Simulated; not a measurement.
# Simulated STM of W(100)-c(2x2)-S, hollow site, part 3 of 3

What would an STM show on W(100)-c(2x2)-S, hollow site at several biases?

Plane-wave DFT, PBEsol, built-in PAW (the session's first sound run).

So far, work function, upper face (eV): step 2 (relaxation) 3.96.

### 3. Band densities for the images (continued)

Level of this step: plane-wave DFT, PBEsol, built-in PAW; Tersoff-Hamann images.

Band density in the ca plane at fractional y = 0.000, with atoms of W and S within 0.2 Å of it.

Ten steps, logarithmic in the rise over the least value, from '0' (0.000 Å⁻³) to '9' (0.062 Å⁻³), each cell a mean:
```
46889853125766632257777654311000000000000000
57899963235777643357887654311000000000000000
56788753234566543356766544321000000000000000
45556553333344434445544455421000000000000000
33334444453222345443323456532100000000000000
33212334454222454443123246642100000000000000
33323334454222355543223346642100000000000000
34445544443333345444433455431000000000000000
45677653223455443345655544321000000000000000
57899863235677643357777654321000000000000000
57899963135777642357888654311000000000000000
35788742124666532257766654311000000000000000
```
Columns run along c (16.0 Å, from fractional 0.29 to 0.93 of the cell), rows up along a (4.5 Å). Atoms in or near the plane, at fractional coordinates: W at (0.34, 0.00), W at (0.41, 0.50), W at (0.47, 0.00), W at (0.53, 0.50), W at (0.59, 0.00), S at (0.63, 0.50).

Band density in the ca plane at fractional y = 0.000, with atoms of W and S within 0.2 Å of it.

Values in Å⁻³, 7 rows by 16 columns, each cell a mean:
```
0.07 0.17 0.05 0.02 0.05 0.02 0.02 0.08 0.04 0.01 0.00 0.00 0.00 0.00 0.00 0.00
0.04 0.09 0.03 0.01 0.03 0.02 0.02 0.04 0.02 0.01 0.00 0.00 0.00 0.00 0.00 0.00
0.02 0.02 0.03 0.03 0.01 0.02 0.02 0.01 0.01 0.02 0.00 0.00 0.00 0.00 0.00 0.00
0.01 0.01 0.02 0.03 0.01 0.03 0.03 0.01 0.01 0.04 0.00 0.00 0.00 0.00 0.00 0.00
0.02 0.03 0.03 0.02 0.01 0.02 0.02 0.01 0.01 0.02 0.00 0.00 0.00 0.00 0.00 0.00
0.06 0.13 0.04 0.01 0.04 0.02 0.01 0.06 0.03 0.01 0.00 0.00 0.00 0.00 0.00 0.00
0.06 0.15 0.05 0.02 0.04 0.02 0.02 0.07 0.04 0.01 0.00 0.00 0.00 0.00 0.00 0.00
```
Columns run along c (16.0 Å, from fractional 0.29 to 0.93 of the cell), rows up along a (4.5 Å). Atoms in or near the plane, at fractional coordinates: W at (0.34, 0.00), W at (0.41, 0.50), W at (0.47, 0.00), W at (0.53, 0.50), W at (0.59, 0.00), S at (0.63, 0.50).

Band density in the ca plane at fractional y = 0.000, with atoms of W and S within 0.2 Å of it.

Ten steps, logarithmic in the rise over the least value, from '0' (0.00 Å⁻³) to '9' (0.29 Å⁻³), each cell a mean:
```
68999975445667642368888653210000000000000000
67999975445666543468888643210000000000000000
56788875445555444567666543211000000000000000
45666776665544456666544444421000000000000000
44455677776444567665323456532100000000000000
34445457675345666665213246642100000000000000
44445567775345666665323346642100000000000000
45556677676444567665433455431000000000000000
56677776555554445566655444321000000000000000
67899875445666543467777643210000000000000000
68999975445677642468888653210000000000000000
67899975445666642357777643210000000000000000
```
Columns run along c (16.0 Å, from fractional 0.29 to 0.93 of the cell), rows up along a (4.5 Å). Atoms in or near the plane, at fractional coordinates: W at (0.34, 0.00), W at (0.41, 0.50), W at (0.47, 0.00), W at (0.53, 0.50), W at (0.59, 0.00), S at (0.63, 0.50).

By hand: a state at energy E under a flat barrier decays with κ = 0.512 √(barrier in eV) Å⁻¹. For the window at +0.1 V the mean barrier is 3.92 − (+0.05) = 3.87 eV, so κ = 1.01 Å⁻¹ for states at the zone centre; the fit gives 1.32 Å⁻¹. It is larger, as for states with momentum along the surface, which decay faster.

Over the biases and setpoints the corrugation runs from 0.032 to 0.91 Å.

### 4. A changed input

A run with a changed input: it repeats the earlier run that gave the images with kpoints.mp_grid.grid from [14, 14, 1] to [4, 4, 1]; its output block differs too.

input.yaml

```yaml
crystal:
  lattice:
    - [4.4689148571, 0.0, 0.0]
    - [0.0, 4.4689148571, 0.0]
    - [0.0, 0.0, 24.8760385599]
  atoms:
    - { symbol: W, position: [0.0, 0.0, 0.3416942766] }
    - { symbol: W, position: [0.5, 0.5, 0.3416942766] }
    - { symbol: W, position: [0.0, 0.5, 0.4052092127] }
    - { symbol: W, position: [0.5, 0.0, 0.4052092127] }
    - { symbol: W, position: [0.0, 0.0, 0.4673095614] }
    - { symbol: W, position: [0.5, 0.5, 0.4673095614] }
    - { symbol: W, position: [0.0, 0.5, 0.5319616324] }
    - { symbol: W, position: [0.5, 0.0, 0.5295303137] }
    - { symbol: W, position: [0.0, 0.0, 0.591417512] }
    - { symbol: W, position: [0.5, 0.5, 0.591417512] }
    - { symbol: S, position: [0.5, 0.0, 0.6345999085] }
kpoints:
  mp_grid: { grid: [4, 4, 1] }
hamiltonian:
  xc: pbesol
scf:
  occupations: { method: fermi_dirac, width: 0.05 }
  convergence: { dr2_threshold: 1.0e-09 }
  n_extra_bands: 23
efield:
  axis: 3
  dipole_correction: true
  ramp_position: 0.97
  ramp_width: 0.06
output:
  band_densities: [{ e_range: [-0.5, 0] }, { e_range: [0, 0.5] }]
  write_potential: true
  write_density: true
  volumetric_format: npy
```

The run is started by

```sh
$ dft run input.yaml --threads 4 --pin off --max-ram 6144MiB --backend cpu --events-out ev --progress --plain --runs-dir out
```

Numbers of over 12 decimals in the logs are rounded to 6 here.

Output:

```text
[...]
Crystal: 11 atoms, lattice volume = 496.804 Å³
Basis set: ecut = 420 eV, 9795 PW (Γ)
Bands: 96, of which v1, the nominal top of the filled ones, is band 73 counted from 1 (72 counted from 0)
Symmetry: 8 space group operations
[...]
k-points: 6 of 16
[...]
SCF iter   1: F=—  HF=-103443.398183 eV  |F-HF|=—  |Δ(HF+E_count)|=         —  Δρ=6.90e-3  dr2=1.61e0  ethr=1.77e-3  p=0.059 e·Å  D=2.16e-2 V/Å  ΔV_dip=-0.54 eV  dr2_dipole=4.39e-1  V_vac-E_F(+/−)=3.93/4.46 eV  ⟨swp⟩=9.2  Hψ=2810  notcnv=0  defer=25
[...]
SCF iter  11: F=-103443.328030 eV  HF=-103443.328030 eV  |F-HF|=3.33e-9  |Δ(HF+E_count)|=   4.41e-8  Δρ=4.18e-7  dr2=7.54e-10  ethr=1.00e-12  p=0.063 e·Å  D=2.28e-2 V/Å  ΔV_dip=-0.57 eV  dr2_dipole=8.46e-13  V_vac-E_F(+/−)=3.96/4.52 eV  ⟨swp⟩=14.0  Hψ=2663  notcnv=0
SCF 1 converged in 11 iterations: F = -103443.328030 eV  dr2 = 7.54e-10
[...]
SCF converged after 11 iterations
Free energy (F): -103443.328030 eV
[...]
Internal energy: -103443.237646 eV  (E = F + TS)
E sigma→0 (E₀):  -103443.282838 eV
Entropy (-TS):   -0.090383 eV (-8.217 meV/atom)
Fermi energy:    4.804520 eV
Dipole field:    D = 0.022773 V/Å  (p = 0.062523 e·Å, saw-weighted, corrected)
Work function:   Φ+ = 3.9551 eV   Φ− = 4.5216 eV
[...]
--- Band table (eV; the first three rows and the last of 6) ---
  k-point 0: bands = [... 69 lower, 4.2792, 4.6486, 4.7235, 4.8067, 4.8067, 5.7608, 6.0829, 6.2978, ... 19 higher]
  k-point 1: bands = [... 69 lower, 4.0655, 4.4545, 4.6835, 5.2886, 5.4190, 5.5025, 5.5757, 5.6292, ... 19 higher]
  k-point 2: bands = [... 69 lower, 3.7402, 4.3495, 4.4830, 4.6891, 4.6969, 4.7109, 5.1002, 5.8854, ... 19 higher]
  k-point 5: bands = [... 69 lower, 4.1780, 4.4755, 4.6951, 4.7204, 4.8070, 4.8070, 5.5281, 5.5867, ... 19 higher]
--- Band densities, each state counted as filled ---
  window                                       electrons  max residual (eV)  cut levels
  e_range: [-0.5, 0]                            5.375000             2.9e-6           0
  e_range: [0, 0.5]                             3.750000             3.2e-5           0
```

Run time: 3 s. Hardware: 4 threads of AMD EPYC 9R45, shared host; peak memory 1.2 GiB; 11 s of CPU time.

```
                                    quantity  this run  earlier run  difference
              work function, upper face (eV)     3.955        3.923       0.033
              work function, lower face (eV)     4.522        4.414        0.11
               dipole along the normal (e·Å)   0.06252      0.05427      0.0083
              decay constant at -0.5 V (Å⁻¹)     1.295        1.284       0.011
corrugation at -0.5 V, setpoint from 3 Å (Å)    0.7618       0.6256        0.14
              decay constant at +0.5 V (Å⁻¹)     1.319        1.268       0.051
corrugation at +0.5 V, setpoint from 3 Å (Å)    0.2597       0.3677       -0.11
```

What moves beyond 0.01 in its unit (for the dipole 0.5 % and 5e-5 e·Å, for corrugations under 0.1 Å a tenth of their size): dipole along the normal (+0.00825 e·Å), corrugation at -0.5 V, setpoint from 3 Å (+0.136 Å), corrugation at +0.5 V, setpoint from 3 Å (-0.108 Å), work function, lower face (+0.107 eV) and decay constant at +0.5 V (+0.0505 Å⁻¹), among others.

The change shows in the results, which are not taken further.

### 5. Varying the input: efield.ramp_width = 0.15

Another changed input: it repeats the earlier run that gave the images with efield.ramp_width from 0.06 to 0.15; its output block differs too.

input.yaml, as its differences from that of step 4:

```diff
@@ -18,3 +18,3 @@
 kpoints:
-  mp_grid: { grid: [4, 4, 1] }
+  mp_grid: { grid: [14, 14, 1] }
 hamiltonian:
@@ -29,3 +29,3 @@
   ramp_position: 0.97
-  ramp_width: 0.06
+  ramp_width: 0.15
 output:
```

Output:

```text
[...]
Crystal: 11 atoms, lattice volume = 496.804 Å³
Basis set: ecut = 420 eV, 9795 PW (Γ)
Bands: 96, of which v1, the nominal top of the filled ones, is band 73 counted from 1 (72 counted from 0)
Symmetry: 8 space group operations
[...]
k-points: 36 of 196
[...]
SCF iter   1: F=—  HF=-103443.291991 eV  |F-HF|=—  |Δ(HF+E_count)|=         —  Δρ=6.65e-3  dr2=8.17e-1  ethr=1.77e-3  p=0.067 e·Å  D=2.43e-2 V/Å  ΔV_dip=-0.60 eV  dr2_dipole=1.19e-1  V_vac-E_F(+/−)=3.84/4.45 eV  ⟨swp⟩=8.9  Hψ=16531  notcnv=0  defer=218
[...]
SCF iter  11: F=-103443.232711 eV  HF=-103443.232711 eV  |F-HF|=2.18e-10  |Δ(HF+E_count)|=   4.15e-9  Δρ=1.91e-7  dr2=2.99e-10  ethr=1.00e-12  p=0.054 e·Å  D=1.97e-2 V/Å  ΔV_dip=-0.49 eV  dr2_dipole=2.17e-11  V_vac-E_F(+/−)=3.92/4.41 eV  ⟨swp⟩=14.9  Hψ=12924  notcnv=0
WARN: efield: at this solve's end the planar-averaged density reaches 3.67e-5 e/Å³ inside the ramp window [0.9298, 0.1602] (bound 1e-5 e/Å³); the window's nearer edge stands 4.51 Å from this solve's nearest atom along the axis. Its work functions, free energy, forces, stress, dipole, levels and responses can be off, and this figure does not tell by how much. A short vacuum, a low `basis.ecutwfc` or `basis.ecutrho_ratio` and negative occupations (`scf.occupations.method`) can put density there. See the manual's quickstart, § The vacuum guard
SCF 1 converged in 11 iterations: F = -103443.232711 eV  dr2 = 2.99e-10
[...]
SCF converged after 11 iterations
Free energy (F): -103443.232711 eV
[...]
Internal energy: -103443.153425 eV  (E = F + TS)
E sigma→0 (E₀):  -103443.193068 eV
Entropy (-TS):   -0.079286 eV (-7.208 meV/atom)
Fermi energy:    4.886615 eV
Dipole field:    D = 0.019744 V/Å  (p = 0.054208 e·Å, saw-weighted, corrected)
Work function:   Φ+ = 3.9229 eV   Φ− = 4.4135 eV
[...]
Vacuum region:   at the solve's end the planar-averaged density reaches 3.67e-5 e/Å³ inside the ramp window [0.9298, 0.1602] (bound 1e-5 e/Å³)
[...]
--- Band table (eV; the first three rows and the last of 36) ---
  k-point 0: bands = [... 69 lower, 4.3081, 4.6388, 4.7564, 4.8347, 4.8347, 5.8040, 6.1258, 6.3302, ... 19 higher]
  k-point 1: bands = [... 69 lower, 4.3829, 4.4136, 4.7208, 4.9202, 5.1088, 5.7733, 6.0410, 6.1349, ... 19 higher]
  k-point 2: bands = [... 69 lower, 4.2867, 4.4417, 4.7244, 5.1811, 5.3120, 5.6190, 5.8672, 6.0658, ... 19 higher]
  k-point 35: bands = [... 69 lower, 4.1961, 4.5004, 4.7201, 4.7615, 4.8393, 4.8393, 5.5563, 5.6260, ... 19 higher]
--- Band densities, each state counted as filled ---
  window                                       electrons  max residual (eV)  cut levels
  e_range: [-0.5, 0]                            5.010204             5.4e-6           0
  e_range: [0, 0.5]                             4.428571             6.2e-5           0
```

Wall time 19 s (4 threads); peak memory 2.5 GiB.

Numbers from this step:

```yaml
dipole_along_the_normal: 0.05421 e·Å
step_between_the_vacuum_levels: -0.4906 eV
```

Tip height over the top atom over a1 and a2. Constant current at the density 3.249e-05 e/Å^3, sample bias -0.5 V.

Ten even steps from '0' (2.64 Å) to '9' (3.26 Å), each cell a mean:
```
555556677889999999998877665555
445556677888999999988877665554
444455667788899999888776655444
334445566777888888877766554443
333344455667778887776655444333
222333445566677777666554433322
112223344555666666655544332221
111122234445556665554443222111
000111223444555555544432211100
000011223344455555444332211000
000011223344445554444332211000
000011223344455555444332211000
000011223344555555544332211000
011112233445555555554433221111
111222334455666666655443322211
222233445556667776665554433222
333334455667777777776655443333
333444556677888888877665544433
444455566778889998887766555444
444555667788999999988776655544
555556677889999999998877665555
555556677889999999998877665555
```
Columns: a1 from 0 to 0.967; rows upwards: a2 from 0 to 0.967.

Tip height over the top atom over a1 and a2. Constant current at the density 5.375e-05 e/Å^3, sample bias +0.5 V.

Ten even steps from '0' (2.75 Å) to '9' (3.11 Å), each cell a mean:
```
888888888889999999998888888888
888887777888999999988877778888
777777777788899999888777777777
666666666777888888877766666666
555555556677788888777665555555
444444455667788888776655444444
333333445667788888776654433333
122223345667788888776654332222
011122345667888888876654322111
000112345667888888876654321100
000112345677888888877654321100
000112345677888888877654321100
001122345667888888876654322110
111223345667788888776654332211
222333445667788888776654433322
444444455667788888776655444444
555555556677788888777665555555
666666666777888888877766666666
777777777778889998887777777777
888877777888999999988877777888
888888888889999999998888888888
888888888889999999998888888888
```
Columns: a1 from 0 to 0.967; rows upwards: a2 from 0 to 0.967.

```
                                    quantity  this run  earlier run  difference
              work function, upper face (eV)     3.923        3.923      3.0e-4
              work function, lower face (eV)     4.414        4.414     -7.8e-4
               dipole along the normal (e·Å)   0.05421      0.05427     -6.3e-5
              decay constant at -0.5 V (Å⁻¹)     1.284        1.284      2.3e-5
corrugation at -0.5 V, setpoint from 3 Å (Å)    0.6256       0.6256     -1.3e-6
              decay constant at +0.5 V (Å⁻¹)     1.268        1.268      2.0e-5
corrugation at +0.5 V, setpoint from 3 Å (Å)    0.3677       0.3677      2.8e-6
```

Nothing in the table moves by 0.01 in its unit (for the dipole 0.5 % and 5e-5 e·Å).

### 6. What came out

| Item | Value |
| --- | --- |
| work function | 3.92 eV |
| filled states, sample bias -0.1 V, setpoint the mean density at 3 Å | corrugation 0.91 Å, highest over S |
| filled states, sample bias -0.1 V, setpoint the mean density at 4.5 Å | corrugation 0.50 Å, highest over S |
| filled states, sample bias -0.5 V, setpoint the mean density at 3 Å | corrugation 0.63 Å, highest over S |
| filled states, sample bias -0.5 V, setpoint the mean density at 4.5 Å | corrugation 0.32 Å, highest over S |
| filled states, sample bias -1 V, setpoint the mean density at 3 Å | corrugation 0.63 Å, highest over S |
| filled states, sample bias -1 V, setpoint the mean density at 4.5 Å | corrugation 0.37 Å, highest over S |
| empty states, sample bias +0.1 V, setpoint the mean density at 3 Å | corrugation 0.27 Å, highest over W |
| empty states, sample bias +0.1 V, setpoint the mean density at 4.5 Å | corrugation 0.17 Å, highest over W |
| empty states, sample bias +0.5 V, setpoint the mean density at 3 Å | corrugation 0.37 Å, highest over S |
| empty states, sample bias +0.5 V, setpoint the mean density at 4.5 Å | corrugation 0.11 Å, highest over W |
| empty states, sample bias +1 V, setpoint the mean density at 3 Å | corrugation 0.31 Å, highest over S |
| empty states, sample bias +1 V, setpoint the mean density at 4.5 Å | corrugation 0.032 Å, highest over W |

**Reading.** The bright spots lie over S in the filled states and over W or, by bias and height, over S in the empty states, with corrugations from 0.032 to 0.91 Å. Between 3 and 5 Å the density falls as exp(−2κz) with κ from 1.16 to 1.32 Å⁻¹, so the current drops by a factor of 10 to 14 per ångström. Windows of 0.1 eV or less hold few states of the mesh, so their images are sensitive to sampling. The Tersoff-Hamann model takes an s-wave tip and leaves out forces between tip and sample. The in-plane cell was held at the value typed in, not relaxed. Spin-orbit coupling is left out, which matters for the bands of elements this heavy.

[Logs are printed without paths, hosts, clocks, repeated set-up lines and the standing remarks that a program may print on its own settings, such as how far it seeks lower states.]

[Hosts, paths, dates, database ids (printed as entryN), source tags and the programs' standing remarks are cut or masked in the printed files.]
